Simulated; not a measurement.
# Liquid HfO2 at 3173 K (129 atoms): cost and accuracy of settings, part 3 of 3

One fixed geometry of liquid HfO2 at 3173 K (129 atoms) is solved on a ladder of settings. A setting counts as converged where the r.m.s. difference of forces stays under 1 % of the r.m.s. force.

Kohn-Sham DFT, PBE, PAW (set soft_2), plane waves.

The cell: 43 Hf and 86 O. The network of bonds at the start is that of the classical potential that made the cell. The Brillouin zone is sampled at Γ only, in a cell whose shortest periodic width is 12 Å. The levels lack spin–orbit coupling.

So far. Step 8 (Own harder PAW set (930 eV)): Forces differ from the reference by 2.8 meV/Å r.m.s., 0.20 % of their size; the pressure by +0.035 GPa. It took 2.7 min and 17 cycles; the reference's time can't be set against it, since the two runs asked for unlike analyses.

## (11) What the reference run shows

With the settings judged, the reference run is read for its physics.

Neighbours are counted within 2.82 Å (O-Hf).

Length of the force by element and coordination:

```
element  coordination  atoms  mean length of the force (eV/Å)  spread  least  most
     Hf           all     43                             2.60    1.29  0.431  7.05
     Hf             5     11                             2.81   0.986   1.48  4.51
     Hf             6     27                             2.64    1.35  0.431  7.05
     Hf             7      5                             1.87    1.25  0.777  4.23
      O           all     86                             2.09   0.973  0.302  5.18
      O             2     17                             2.31    1.09  0.802  4.37
      O             3     59                             2.06   0.951  0.302  5.18
      O             4      9                             1.94   0.846  0.607  3.78
      O             5      1                             1.60       0   1.60  1.60
```

Löwdin charges by element and coordination (they lack the spilled electrons, 0.037 e an atom on average):

```
element  coordination  atoms  mean charge (e)  spread   least    most
     Hf           all     43             1.46  0.0634    1.32    1.58
     Hf             5     11             1.48  0.0698    1.32    1.56
     Hf             6     27             1.45  0.0599    1.33    1.58
     Hf             7      5             1.47  0.0575    1.38    1.53
      O           all     86           -0.676  0.0424  -0.776  -0.585
      O             2     17           -0.672  0.0425  -0.758  -0.595
      O             3     59           -0.674  0.0438  -0.776  -0.585
      O             4      9           -0.686  0.0262  -0.742  -0.635
      O             5      1           -0.729       0  -0.729  -0.729
```

Density of states as counts of states in windows of 1 eV (from the Fermi level), total and the larger projections:

```
from (eV)  to (eV)  total   O p  Hf d
      -10       -8    0.0   0.0   0.0
       -8       -7    4.4   3.1   0.9
       -7       -6   62.1  43.8  13.4
       -6       -5  102.8  75.8  21.9
       -5       -4  105.8  83.9  16.7
       -4       -3  107.7  91.6  11.7
       -3       -2   93.7  84.0   6.7
       -2       -1   37.3  34.0   2.3
       -1        0    2.1   1.9   0.1
        0        1    2.1   0.3   1.2
        1        2   38.1   4.5  29.3
        2        3   81.2   9.7  63.5
        3        4   91.1  12.9  67.0
        4        5   88.8  14.4  59.6
```

The curve was stored every 0.10 eV, coarse against its broadening of 0.08 eV, so these counts are rough.

Between -26 and -10 eV lie 774 more states.

The stored curve holds about 1290 of the 1634 electrons; the rest, give or take the few that broadening carries across the Fermi level, lie in deeper levels below its range.

The levels nearest the highest filled one (over half full), pooled over k-points and spins:

```
level less the highest filled one (eV)  occupation
                                -0.502        1.99
                                -0.487        1.99
                                -0.420        1.99
                                 -0.39        1.98
                                -0.141        1.96
                                     0        1.93
                                  1.77        0.08
                                  2.02       0.033
                                  2.17       0.019
                                  2.19       0.018
                                  2.27       0.014
                                  2.37       0.009
```

ELF in the bc plane at fractional x = 0.269, with atoms of Hf and O within 0.2 Å of it. It is the smooth field of the valence electrons, not physical close to the nuclei.

Ten even steps from '0' (0.00) to '9' (0.84), each cell a mean:
```
78733531122100169997215642221158853
99971110001000037874102321000012127
99971000000000001111110000123210016
34310000000000011011110000233210111
10000001000001355421000000011101243
21001356531003689863000100267521354
10004899983003689862024421699982133
00027986996102466531268741599982000
00025888985100122111368752156531000
00002344542000000000233321024676410
00048985100000011114898510269889730
00169998300000011017999830179879720
44237985101000001114898521026887311
99852221011000035775332244201332126
87895100000000169989721355200000159
99985100122210169879721121000000147
45641001467641036897334311355420012
62000002578751001221268623899951588
95122100234530001100146424999953899
83255225653100035420011113798732699
21353169997200024421111111344211233
10111159996112111210011101210157864
30124323531124212441013323652398798
21136631122112148997226634662398796
```
Columns run along b (12.3 Å), rows up along c (12.3 Å). Atoms in or near the plane, at fractional coordinates: Hf at (0.61, 0.51), Hf at (0.50, 0.98), Hf at (0.81, 0.70), Hf at (0.15, 0.52), Hf at (0.03, 0.92), Hf at (0.97, 0.21), O at (0.92, 0.03), O at (0.20, 0.67), O at (0.04, 0.38), O at (0.85, 0.53), O at (0.52, 0.36).

Electrostatic potential energy in the bc plane at fractional x = 0.269, with atoms of Hf and O within 0.2 Å of it. With pseudopotentials it is smooth inside the atoms' cores, unlike the true potential.

Ten even steps from '0' (-30 eV) to '9' (17 eV), each cell a mean:
```
10147899999998620001588876567897664
01026899999998752114789988888999851
00037899999999887678899999999999862
54578999999999999999999999999999987
88889999999999999999999998877789999
99999999999999998899999987532357999
99999965799999987799999986200016899
99999600289999999999998887200016899
99999732599999999999887888632357899
99876567899999999987656788887778999
98741003689999999874100368995115999
98620001589999999862010158995003899
99751013689999999874100368999768999
75677667899998999877655789999999999
10169999999988887203788899999999998
42489999999998996102787889999999998
78999999999999999767754578999998766
25899999999999999998521257855786310
03789988888999999998643468621585000
14789863235899999999877788877886200
67898730002689999999998888889998654
89998730002689998888999877667897778
88999874346899875446788864235761028
76788888889998730002688753225761026
```
Columns run along b (12.3 Å; values clipped at the 3rd and 97th percentile), rows up along c (12.3 Å). Atoms in or near the plane, at fractional coordinates: Hf at (0.61, 0.51), Hf at (0.50, 0.98), Hf at (0.81, 0.70), Hf at (0.15, 0.52), Hf at (0.03, 0.92), Hf at (0.97, 0.21), O at (0.92, 0.03), O at (0.20, 0.67), O at (0.04, 0.38), O at (0.85, 0.53), O at (0.52, 0.36).

Mean Löwdin charges: Hf +1.46, O -0.68 e. The largest share in the top eV of filled states is O p (92 % of the projected weight), and in the lowest eV of empty states Hf d (77 % of the projected weight).

## (12) Distances and neighbours

These statistics describe the geometry on which the runs were made.

Density 8.15 g/cm³, 14.29 Å³ an atom.

g(r), total and by pair (bins of 0.2 Å):

```
r (Å)  total   O-O  O-Hf  Hf-Hf
 1.80   0.15  0.00  0.34   0.00
 2.00   1.61  0.00  3.62   0.00
 2.20   2.05  0.04  4.58   0.00
 2.40   0.70  0.27  1.29   0.00
 2.60   1.10  1.99  0.47   0.00
 2.80   1.07  2.00  0.41   0.00
 3.00   0.93  1.52  0.53   0.17
 3.20   1.03  1.69  0.40   0.92
 3.40   0.93  1.09  0.39   2.44
 3.60   0.93  0.99  0.44   2.62
 3.80   0.87  0.77  0.72   1.87
 4.00   0.96  0.78  1.00   1.54
 4.20   1.04  0.93  1.19   0.94
 4.40   1.01  0.87  1.16   0.95
 4.60   1.17  0.72  1.72   0.75
 4.80   1.04  0.81  1.44   0.41
 5.00   0.94  0.92  1.04   0.60
 5.20   1.03  1.07  1.05   0.79
 5.40   1.00  1.13  0.92   0.84
 5.60   1.07  1.16  1.00   1.02
 5.80   0.96  1.11  0.77   1.06
 6.00   0.96  1.09  0.86   0.88
```

Bonds by pair of elements; cutoffs follow the first minimum of g(r), held within bounds set by covalent radii, and pairs that aren't listed don't count as bonded:

```
pair A-B  cutoff (Å)  bonds  mean length (Å)  spread (Å)  shortest (Å)  B about A  A about B
    O-Hf        2.82    252             2.20       0.202          1.85       2.93       5.86
```

How many atoms have how many bonded neighbours:

```
element  mean   2   3  4   5   6  7
     Hf  5.86   0   0  0  11  27  5
      O  2.93  17  59  9   1   0  0
```

Bond angles, per cent of each kind in bins of 5°:

```
angle (°)  O-Hf-O  Hf-O-Hf
    55–60     0.8      0.0
    60–65     1.8      0.0
    65–70     5.0      0.0
    70–75    10.0      0.4
    75–80     9.8      0.0
    80–85     8.6      1.2
    85–90     6.9      4.3
    90–95     7.7      7.8
   95–100     6.1     12.0
  100–105     4.8      7.8
  105–110     4.8     12.4
  110–115     2.7      7.8
  115–120     2.6     10.5
  120–125     3.2      8.1
  125–130     2.9      4.7
  130–135     3.4      5.4
  135–140     3.4      3.5
  140–145     3.1      5.8
  145–150     2.9      3.1
  150–155     2.3      1.9
  155–160     2.4      2.3
  160–165     1.5      0.8
  165–170     1.6      0.0
  170–175     1.3      0.4
  175–180     0.3      0.0
```

Bond angles (no mean is given where the spread exceeds 20°):

```
  angle  count  mean (°)  spread (°)
 O-Hf-O    620         -           -
Hf-O-Hf    258       115        19.2
```

Bond length by coordination (bonds to H left out):

```
element  coordination  atoms  mean bond length (Å)
     Hf             5     11                  2.14
     Hf             6     27                  2.21
     Hf             7      5                  2.28
      O             2     17                  2.10
      O             3     59                  2.19
      O             4      9                  2.34
      O             5      1                  2.46
```

For some of the pairs, g(r) has its first main peak near 2.7 Å (O-O), 2.1 Å (O-Hf) and 3.5 Å (Hf-Hf). With the cutoffs above, 63 % of Hf atoms have 6 and 69 % of O atoms have 3 bonded neighbours. Bonds at O atoms with 2 neighbours average 2.10 Å, against 2.34 Å at those with 4.

Local excerpt of 11 atoms (numbers count through the whole input) about O63, which has 2 bonded neighbours where the commonest count for O is 3; x, y, z are measured from there.

```
atom      x      y      z  distance (Å)  bonds  Löwdin charge (e)     Fx     Fy  Fz (eV/Å)
 O63   0.00   0.00   0.00          0.00      2              -0.63   2.62  -2.05       0.63
Hf29  -1.08   0.12  -1.54          1.89      5               1.45  -1.74  -1.94      -2.76
Hf27   1.79  -1.19   0.09          2.15      6               1.49   0.50   1.38       1.22
 O95   0.01   2.68   0.26          2.70      3              -0.75  -1.24   2.23      -0.77
 O67   1.07   0.88  -2.41          2.77      3              -0.63  -3.48  -0.85      -0.65
 O98   1.77  -0.36   2.14          2.80      3              -0.74  -0.21  -1.58      -0.35
O129  -2.58   0.90   0.93          2.88      3              -0.64  -0.62  -2.08      -0.26
 Hf5   1.75   2.11  -1.06          2.94      6               1.33   1.42   1.60       3.25
O118  -1.56  -0.86   2.38          2.98      3              -0.64   0.11  -2.01      -0.50
 O83   2.99   0.44  -0.62          3.09      3              -0.68  -1.36  -2.69       1.02
 O79  -2.84  -0.80  -0.97          3.11      3              -0.62  -0.40  -1.78      -0.05
```

The column of bonds counts only the pairs O-Hf within 2.82 Å; other neighbours, such as metal atoms beside each other in a compound, aren't counted, and periodic images can show an atom twice.

## (13) Outcome

- free energy per atom: -5620.0217 eV/atom
- pressure: -9.116 GPa
- r.m.s. force component: 1.454 eV/Å
- spacing of highest filled and lowest empty level: 1.772 eV
- wall time of the 7 DFT runs: 30 min

**Reading.** No finished run tests a higher cutoff or a denser k-mesh on its own, so convergence there is open, and in a cell without a clear gap sampling can be the largest error. Of the numerical variants, support functions high (0.19 %) and support functions low (0.20 %) stay within 1 % of the reference; cutoff 300 eV (9.2 %) and cutoff 250 eV (17 %) lie over 1 %. Among the changes of functional, dispersion, potentials or spin set against this reference, dispersion D4 moves the forces most, by 13 meV/Å r.m.s. (0.90 %). At 129 atoms the fastest of the runs at a preset level, support functions low, takes roughly 4.1 times the time of plane waves (whose run also made extra analyses, so the like-for-like ratio is larger), in 16 SCF cycles against 12. Differences between support functions and plane waves include what basis error the plane-wave run still has.

The highest filled and lowest empty levels lie 1.77 eV apart (at Γ alone), but 3 levels are partly filled, by over 2 %, under the smearing. With the cutoffs above, 63 % of Hf atoms have 6 and 69 % of O atoms have 3 bonded neighbours.

**Limits.** The force components of 1.5 eV/Å r.m.s. hold both thermal displacement and the mismatch between the potential that made the cell and DFT. The pressure of -9.1 GPa is that of one thermal frame, in which the classical model's bond lengths enter as well as the volume, without the kinetic term.

Calculation beside experiment:

```
              quantity  measured  this cell  difference                      method of the measurement
 nearest Hf–O distance    2.05 Å     2.12 Å      +3.4 %                              X-ray diffraction
nearest Hf–Hf distance    3.67 Å     3.53 Å      -3.8 %                              X-ray diffraction
  number of O about Hf         7       5.86     -16.3 %  X-ray diffraction, two-Gaussian fit to T_X(r)
```

The cell differs from the measured distances by up to 3.8 % and neighbour counts by up to 16.3 %. Distances of this cell are positions of the first main peak of g(r), or bond means where the peak is narrow; means over all bonds within a cutoff lie farther out for broad shells. The network comes from the model that made the cell; DFT did not move the atoms, so distances and counts test that model. Our coordination numbers hang on a cutoff, and experiments count neighbours in their own ways.

Wall times in the study that this comes from, which may hold more runs than are used here (HfO2, 129 atoms, k-mesh 1×1×1), all on 16 threads of Arm Neoverse V2, shared host:

| run | level | cutoff | wall time |
| --- | --- | --- | --- |
| SCF and DOS | PBE | 420 eV | 38 s |
| SCF and DOS | PBE, low-accuracy support functions | 420 eV | 2.6 min |
| SCF and DOS | PBE, high-accuracy support functions | 631 eV | 22 min |
| SCF and DOS (altered settings) | PBE | 250 eV | 25 s |
| SCF and DOS (altered settings) | PBE | 300 eV | 29 s |
| SCF and DOS | PBE+D4 | 420 eV | 43 s |
| SCF and DOS | PBE | 930 eV | 2.7 min |

[Logs are printed without paths, hosts, clocks, repeated set-up lines and the standing remarks that a program may print on its own settings, such as how far it seeks lower states.]

[Hosts, paths, dates, database ids (printed as entryN), source tags and the programs' standing remarks are cut or masked in the printed files.]
